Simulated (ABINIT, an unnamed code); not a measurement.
**AlGaP2 (zincblende [001] superlattice) (P-4m2): one start, several treatments of the self-energy**

Aim: compare treatments of exchange, screening and correlation for the gap of AlGaP2 (zincblende [001] superlattice) (P-4m2).

Main program and level: ABINIT 10.8.3; LDA and many-body steps on it, plane waves.

The structure was built from a prototype and need not be the compound's stable phase.

## 1. The starting structure

Symmetry: P-4m2, No. 115, tetragonal system. The conventional cell has a = 3.831 Å, b = 3.831 Å, c = 10.812 Å, α = 90.00°, β = 90.00°, γ = 90.00°. Nearest to Ga lie 4 P at 2.34 Å. P has 4 Ga at 2.34 Å nearest. P has 2 Ga at 2.34 Å and 2 Al at 2.35 Å nearest. Al has 4 P at 2.35 Å nearest. Nearest to P lie 4 Al at 2.35 Å. It derives from GaP. Farther neighbours are not listed.

The structure was relaxed with LDA. The structure type comes from a generator and need not be one that this composition takes. The runs that relaxed it are not among those shown.

## 2. Empty states on the mesh, 4×4×1 mesh, 495 bands

This step: ABINIT 10.8.3; DFT, LDA, plane waves, norm-conserving pseudopotentials.

The sums over transitions need many empty states on a uniform mesh; this step solves for them.

File run.abi:

```
acell 3*1.0 Angstrom
rprim 
  3.830688026616 0.000000000000 0.000000000000
  0.000000000000 3.830688026616 0.000000000000
  0.000000000000 0.000000000000 10.811721954757
ntypat 3
znucl 31 15 13
natom 8
typat 1 2 1 2 3 2 3 2
xred 
  -0.000000000000 0.000000000000 0.063441387724
  0.500000000000 0.000000000000 0.187500000000
  0.500000000000 0.500000000000 0.311558612276
  -0.000000000000 0.500000000000 0.436103697688
  -0.000000000000 0.000000000000 0.561612115220
  0.500000000000 0.000000000000 0.687500000000
  0.500000000000 0.500000000000 0.813387884780
  -0.000000000000 0.500000000000 0.938896302312
pp_dirpath "pseudos"
pseudos "Ga.upf, P.upf, Al.upf"
ecut 45
ngkpt 4 4 1
nshiftk 1
shiftk 0 0 0
kptopt 1
chksymbreak 0
iscf -2
irdden 1
istwfk *1
nband 495
nbdbuf 44
tolwfr 1e-09
nstep 60
prtvol 0
indata_prefix "in"
outdata_prefix "out"
tmpdata_prefix "tmp"
```

Started as:

```
$ OMP_NUM_THREADS=1 mpirun -n 4 abinit run.abi > log
```

Numbers of over 12 decimals in the logs are rounded to 6 here.

The program printed:

```text
.Version 10.8.3 of ABINIT. v10.8.2 released Aug 2026.

 Symmetries : space group P-4 m 2 (#115); Bravais tP (primitive tetrag.)
[... echo of the input left out ...]
== DATASET  1 ==================================================================
-   mpi_nproc: 4, omp_nthreads: 1 (-1 if OMP is not activated)

--- !DatasetInfo
iteration_state: {dtset: 1, }
dimensions: {natom: 8, nkpt: 6, mband: 495, nsppol: 1, nspinor: 1, nspden: 1, mpw: 15521, }
cutoff_energies: {ecut:  45.0, pawecutdg:  -1.0, }
[...]
3.96689    3.96690    3.97152    3.97990    3.97990    3.98268    3.99794    3.99796
   4.00355    4.01046    4.01058    4.03583    4.03675    4.03751    4.03802    4.04191
   4.04279    4.04530    4.07158    4.07363    4.07566    4.07923    4.09070
 prteigrs : prtvol=0 or 1, do not print more k-points.

== END DATASET(S) ==============================================================
================================================================================

 -outvars: echo values of variables after computation  --------
            nband         495
             nkpt           6
          spgroup         115
 [... the other variables as echoed above ...]

 Calculation completed.
```

Elapsed: 23 min, on 4 MPI ranks of Arm Neoverse V1, shared host; peak memory 1.3 GiB.

This step gave:

```
gap                                                           : 1.370 eV
k of the valence top                                          : 0, 0, 0
k of the conduction bottom                                    : 0.5, 0.5, 0
least direct gap                                              : 1.387 eV
k points computed                                             : 6
lowest point of the top converged band, above the valence top : 98.4353 eV
```

On this mesh the gap is 1.370 eV.

The density comes from a self-consistent run that is not shown.

## 3. Screening, 4×4×1 mesh, 204 bands, screening to 141.5 eV

The RPA dielectric matrix is built and inverted for each q.

This step: RPA screening on LDA, plane waves, norm-conserving pseudopotentials.

run.abi: that of step 2 with these lines changed.

```diff
@@ -26,10 +26,11 @@
 chksymbreak 0
-iscf -2
-irdden 1
 istwfk *1
-nband 495
-nbdbuf 44
-tolwfr 1e-09
-nstep 60
-prtvol 0
+occopt 1
+irdwfk 1
+optdriver 3
+nband 204
+ecuteps 5.2
+inclvkb 2
+awtr 1
+symchi 1
 indata_prefix "in"
```

The program printed:

```text
.Version 10.8.3 of ABINIT. v10.8.2 released Aug 2026.

 Symmetries : space group P-4 m 2 (#115); Bravais tP (primitive tetrag.)
[... echo of the input left out ...]
== DATASET  1 ==================================================================
-   mpi_nproc: 4, omp_nthreads: 1 (-1 if OMP is not activated)

--- !DatasetInfo
iteration_state: {dtset: 1, }
dimensions: {natom: 8, nkpt: 6, mband: 204, nsppol: 1, nspinor: 1, nspden: 1, mpw: 15521, }
cutoff_energies: {ecut:  45.0, pawecutdg:  -1.0, }
electrons: {nelect:   6.80000000E+01, charge:   0.00000000E+00, occopt:   1.00000000E+00, tsmear:   1.00000000E-02, }

 SCREENING: Calculation of the susceptibility and dielectric matrices

 Based on a program developped by R.W. Godby, V. Olevano, G. Onida, and L. Reining.
 Incorporated in ABINIT by V. Olevano, G.-M. Rignanese, and M. Torrent.
.Using double precision arithmetic ; gwpc =  8

[... cell and pseudopotentials left out ...]
--------------------------------------------------------------------------------

 ==== K-mesh for the wavefunctions ====
 Number of points in the irreducible wedge :     6
[... list of points left out ...]
 Together with  8 symmetry operations and time-reversal symmetry
 yields    16 points in the full Brillouin Zone.

 ==== Q-mesh for the screening function ====
 Number of points in the irreducible wedge :     6
[... list of points left out ...]
 Together with  8 symmetry operations and time-reversal symmetry
 yields    16 points in the full Brillouin Zone.

 setmesh: FFT mesh size selected  =    40x   40x   96
          total number of points  =       153600

 vcoul_init : cutoff-mode = AUXILIARY_FUNCTION
 q-points for optical limit:   1
     1)      0.000010    0.000020    0.000030

- screening: taking advantage of time-reversal symmetry
- Maximum band index for partially occupied states nbvw = 34
- Remaining bands to be divided among processors   nbcw = 170
- Number of bands treated by each node ~42

 Number of electrons calculated from density =   68.0000; Expected =   68.0000
 average of density, n =  0.063513
 r_s =    1.5548
 omega_plasma =   24.3101 [eV]

 calculating chi0 at frequencies [eV] :
  1    0.000000E+00    0.000000E+00
  2    0.000000E+00    2.431014E+01

--------------------------------------------------------------------------------
  q-point number  1        q = ( 0.000000, 0.000000, 0.000000) [r.l.u.]
--------------------------------------------------------------------------------
[... chi0 elements left out ...]
 For q-point:  0.000010 0.000020 0.000030
  dielectric constant =  11.7711
  dielectric constant without local fields =  13.1545

  Average fulfillment of the sum rule on Im[epsilon] for q-point    1 :     47.14  [%]
[... wings left out ...]
  q-point number  2        q = ( 0.250000, 0.000000, 0.000000) [r.l.u.]
--------------------------------------------------------------------------------
[... chi0 elements left out ...]
  Average fulfillment of the sum rule on Im[epsilon] for q-point    2 :     48.42  [%]

 [... 4 further q-points ...]
```

Wall time 7.4 min (4 MPI ranks); peak memory 5.6 GiB.

This step gave:

* ε∞ with local fields, on this mesh, along the program's q direction: 11.77
* the same without local fields: 13.15
* plasma frequency: 24.31 eV
* plane waves in the screening matrix: 617

Local fields lower ε∞ by 11 %. On a Γ-centred mesh this coarse the value itself is usually too large, while a short band sum pulls it down.

## 4. G0W0, Godby-Needs plasmon pole

The self-energy is evaluated for the states that the input lists, and the levels follow from it, in one-shot runs by the linearised quasiparticle equation.

This step: G0W0 on LDA, plane waves, norm-conserving pseudopotentials.

run.abi: that of step 3 with these lines changed.

```diff
@@ -29,8 +29,17 @@
 irdwfk 1
-optdriver 3
+optdriver 4
 nband 204
+gwcalctyp 0
+ecutsigx 45
+symsigma 1
+nkptgw 2
+kptgw 
+  0.0000000000 0.0000000000 0.0000000000
+  0.5000000000 0.5000000000 0.0000000000
+bdgw 
+  33 36
+  33 36
 ecuteps 5.2
-inclvkb 2
-awtr 1
-symchi 1
+irdscr 1
+ppmodel 1
 indata_prefix "in"
```

The program printed:

```text
.Version 10.8.3 of ABINIT. v10.8.2 released Aug 2026.

 Symmetries : space group P-4 m 2 (#115); Bravais tP (primitive tetrag.)
[... echo of the input left out ...]
== DATASET  1 ==================================================================
-   mpi_nproc: 4, omp_nthreads: 1 (-1 if OMP is not activated)

--- !DatasetInfo
iteration_state: {dtset: 1, }
dimensions: {natom: 8, nkpt: 6, mband: 204, nsppol: 1, nspinor: 1, nspden: 1, mpw: 15521, }
cutoff_energies: {ecut:  45.0, pawecutdg:  -1.0, }
electrons: {nelect:   6.80000000E+01, charge:   0.00000000E+00, occopt:   1.00000000E+00, tsmear:   1.00000000E-02, }

 SIGMA: Calculation of the GW corrections

 Based on a program developped by R.W. Godby, V. Olevano, G. Onida, and L. Reining.
 Incorporated in ABINIT by V. Olevano, G.-M. Rignanese, and M. Torrent.
.Using double precision arithmetic ; gwpc =  8

[... cell and pseudopotentials left out ...]
--------------------------------------------------------------------------------

 ==== K-mesh for the wavefunctions ====
 Number of points in the irreducible wedge :     6
[... list of points left out ...]
 Together with  8 symmetry operations and time-reversal symmetry
 yields    16 points in the full Brillouin Zone.

 ==== Q-mesh for screening function ====
 Number of points in the irreducible wedge :     6
[... list of points left out ...]
 Together with  8 symmetry operations and time-reversal symmetry
 yields    16 points in the full Brillouin Zone.

 vcoul_init : cutoff-mode = AUXILIARY_FUNCTION
 q-points for optical limit:   1
     1)      0.000010    0.000020    0.000030
 setmesh: FFT mesh size selected  =    48x   48x  128
          total number of points  =       294912

 Number of electrons calculated from density =   68.0000; Expected =   68.0000
 average of density, n =  0.063513
 r_s =    1.5548
 omega_plasma =   24.3101 [eV]

 === KS Band Gaps ===
  >>>> For spin  1
   Minimum direct gap =   1.3873 [eV], located at k-point      :   0.0000  0.0000  0.0000
   Fundamental gap    =   1.3699 [eV], Top of valence bands at :   0.0000  0.0000  0.0000
                                       Bottom of conduction at :   0.5000  0.5000  0.0000
 SIGMA fundamental parameters:
 PLASMON POLE MODEL  1
 number of plane-waves for SigmaX                15521
 number of plane-waves for SigmaC and W            617
 number of plane-waves for wavefunctions         15521
 number of bands                                   204
 number of independent spin polarizations            1
 number of spinorial components                      1
 number of k-points in IBZ                           6
 number of q-points in IBZ                           6
 number of symmetry operations                       8
 number of k-points in BZ                           16
 number of q-points in BZ                           16
 number of frequencies for dSigma/dE                 9
 frequency step for dSigma/dE [eV]                0.25
 number of omega for Sigma on real axis              0
 max omega for Sigma on real axis  [eV]           0.00
 zcut for avoiding poles [eV]                     0.10

 EPSILON^-1 parameters (SCR file):
 dimension of the eps^-1 matrix on file            617
 dimension of the eps^-1 matrix used               617
 number of plane-waves for wavefunctions         15521
 number of bands                                   204
 number of q-points in IBZ                           6
 number of frequencies                               2
 number of real frequencies                          1
 number of imag frequencies                          1

 matrix elements of self-energy operator (all in [eV])

 Perturbative Calculation

--- !SelfEnergy_ee
iteration_state: {dtset: 1, }
kpoint     : [   0.000,    0.000,    0.000, ]
spin       : 1
KS_gap     :    1.387
QP_gap     :    2.143
Delta_QP_KS:    0.756
data: !SigmaeeData |
     Band     E0 <VxcDFT>   SigX SigC(E0)      Z dSigC/dE  Sig(E)    E-E0       E
       33   4.829 -12.652 -14.729   1.514   0.774  -0.291 -13.088  -0.437   4.392
       34   4.829 -12.652 -14.729   1.514   0.774  -0.291 -13.088  -0.437   4.392
       35   6.216  -9.224  -5.205  -3.620   0.800  -0.250  -8.905   0.319   6.535
       36   6.706 -10.703  -6.440  -3.601   0.795  -0.257 -10.177   0.526   7.232

--- !SelfEnergy_ee
iteration_state: {dtset: 1, }
kpoint     : [   0.500,    0.500,    0.000, ]
spin       : 1
KS_gap     :    3.850
QP_gap     :    4.692
Delta_QP_KS:    0.843
data: !SigmaeeData |
     Band     E0 <VxcDFT>   SigX SigC(E0)      Z dSigC/dE  Sig(E)    E-E0       E
       33   2.349 -11.437 -14.336   2.218   0.765  -0.308 -11.958  -0.521   1.828
       34   2.349 -11.437 -14.336   2.218   0.765  -0.308 -11.958  -0.521   1.828
       35   6.199  -9.232  -5.271  -3.559   0.800  -0.250  -8.911   0.322   6.521
       36   6.246  -9.319  -5.351  -3.566   0.800  -0.250  -8.997   0.321   6.568

== END DATASET(S) ==============================================================
================================================================================

 -outvars: echo values of variables after computation  --------
           etotal      0.0000000000E+00
            nband         204
             nkpt           6
          spgroup         115
 [... the other variables as echoed above ...]

 Calculation completed.
```

The job ended after 56 s (4 MPI ranks; peak memory 4.2 GiB; 3.7 min of CPU time).

Numbers from this step:

```
G0W0 gap on the points computed              : 2.129 eV
starting gap on the mesh                     : 1.370 eV
k of the valence top                         : 0, 0, 0
k of the conduction bottom                   : 0.5, 0.5, 0
Z at the valence top                         : 0.774
Z at the conduction bottom                   : 0.8
least direct G0W0 gap on the computed points : 2.143 eV
```

The gap on the mesh goes from 1.37 eV to 2.13 eV, a correction of +0.76 eV.

## 5. G0W0, Engel-Farid plasmon pole

run.abi: that of step 4 with these lines changed.

```diff
@@ -43,3 +43,3 @@
 irdscr 1
-ppmodel 1
+ppmodel 4
 indata_prefix "in"
```

The program printed:

```text
.Version 10.8.3 of ABINIT. v10.8.2 released Aug 2026.

 Symmetries : space group P-4 m 2 (#115); Bravais tP (primitive tetrag.)
[... echo of the input left out ...]
== DATASET  1 ==================================================================
-   mpi_nproc: 4, omp_nthreads: 1 (-1 if OMP is not activated)

--- !DatasetInfo
iteration_state: {dtset: 1, }
dimensions: {natom: 8, nkpt: 6, mband: 204, nsppol: 1, nspinor: 1, nspden: 1, mpw: 15521, }
cutoff_energies: {ecut:  45.0, pawecutdg:  -1.0, }
electrons: {nelect:   6.80000000E+01, charge:   0.00000000E+00, occopt:   1.00000000E+00, tsmear:   1.00000000E-02, }

 SIGMA: Calculation of the GW corrections

 Based on a program developped by R.W. Godby, V. Olevano, G. Onida, and L. Reining.
 Incorporated in ABINIT by V. Olevano, G.-M. Rignanese, and M. Torrent.
.Using double precision arithmetic ; gwpc =  8

[... cell and pseudopotentials left out ...]
--------------------------------------------------------------------------------

 ==== K-mesh for the wavefunctions ====
 Number of points in the irreducible wedge :     6
[... list of points left out ...]
 Together with  8 symmetry operations and time-reversal symmetry
 yields    16 points in the full Brillouin Zone.

 ==== Q-mesh for screening function ====
 Number of points in the irreducible wedge :     6
[... list of points left out ...]
 Together with  8 symmetry operations and time-reversal symmetry
 yields    16 points in the full Brillouin Zone.

 vcoul_init : cutoff-mode = AUXILIARY_FUNCTION
 q-points for optical limit:   1
     1)      0.000010    0.000020    0.000030
 setmesh: FFT mesh size selected  =    48x   48x  128
          total number of points  =       294912

 Number of electrons calculated from density =   68.0000; Expected =   68.0000
[...]
number of omega for Sigma on real axis              0
 max omega for Sigma on real axis  [eV]           0.00
 zcut for avoiding poles [eV]                     0.10

 EPSILON^-1 parameters (SCR file):
 dimension of the eps^-1 matrix on file            617
 dimension of the eps^-1 matrix used               617
 number of plane-waves for wavefunctions         15521
 number of bands                                   204
 number of q-points in IBZ                           6
 number of frequencies                               2
 number of real frequencies                          1
 number of imag frequencies                          1

 matrix elements of self-energy operator (all in [eV])

 Perturbative Calculation

--- !SelfEnergy_ee
iteration_state: {dtset: 1, }
kpoint     : [   0.000,    0.000,    0.000, ]
spin       : 1
KS_gap     :    1.387
QP_gap     :    2.193
Delta_QP_KS:    0.806
data: !SigmaeeData |
     Band     E0 <VxcDFT>   SigX SigC(E0)      Z dSigC/dE  Sig(E)    E-E0       E
       33   4.829 -12.652 -14.729   1.325   0.787  -0.271 -13.244  -0.592   4.237
       34   4.829 -12.652 -14.729   1.325   0.787  -0.271 -13.244  -0.592   4.237
       35   6.216  -9.224  -5.205  -3.755   0.809  -0.235  -9.010   0.214   6.430
[...]
--- !SelfEnergy_ee
iteration_state: {dtset: 1, }
kpoint     : [   0.500,    0.500,    0.000, ]
spin       : 1
KS_gap     :    3.850
QP_gap     :    4.761
Delta_QP_KS:    0.911
data: !SigmaeeData |
     Band     E0 <VxcDFT>   SigX SigC(E0)      Z dSigC/dE  Sig(E)    E-E0       E
[...]
35   6.199  -9.232  -5.271  -3.696   0.810  -0.235  -9.018   0.215   6.413
       36   6.246  -9.319  -5.351  -3.706   0.811  -0.233  -9.107   0.212   6.458

== END DATASET(S) ==============================================================
================================================================================

 -outvars: echo values of variables after computation  --------
           etotal      0.0000000000E+00
            nband         204
             nkpt           6
          spgroup         115
 [... the other variables as echoed above ...]

 Calculation completed.
```

Run time: 35 s. Hardware: 4 MPI ranks; peak memory 4 GiB; 2.3 min of CPU time.

Numbers from this step:

- G0W0 gap on the points computed: 2.176 eV
- starting gap on the mesh: 1.370 eV
- k of the valence top: 0, 0, 0
- k of the conduction bottom: 0.5, 0.5, 0
- Z at the valence top: 0.787
- Z at the conduction bottom: 0.81
- least direct G0W0 gap on the computed points: 2.193 eV

Against G0W0 in ABINIT (4×4×1 mesh, 204 bands, screening to 141.5 eV, Godby-Needs plasmon pole), the gap moves by +0.047 eV.

(Continued in part 2 of 2.)

[Paths, hosts, dates, memory and timing lines, banners, echoed tables and standing remarks are left out of the program output.]

[Logs are printed without paths, hosts, clocks, repeated set-up lines and the standing remarks that a program may print on its own settings, such as how far it seeks lower states.]

[Runs of the session that timed out or met a known fault of the program may be left out.]

[Hosts, paths, dates, database ids (printed as entryN), source tags and the programs' standing remarks are cut or masked in the printed files.]

[G0W0 gaps are taken among the corrected bands and points alone; a level outside them can change the order at an edge.]

[Where the unnamed code stands beside ABINIT at settings called matched, ABINIT's density can come from a denser mesh and the files from another edition; pairs whose starting gaps differed by over 0.03 eV were left out, so agreement reads better than it is.]
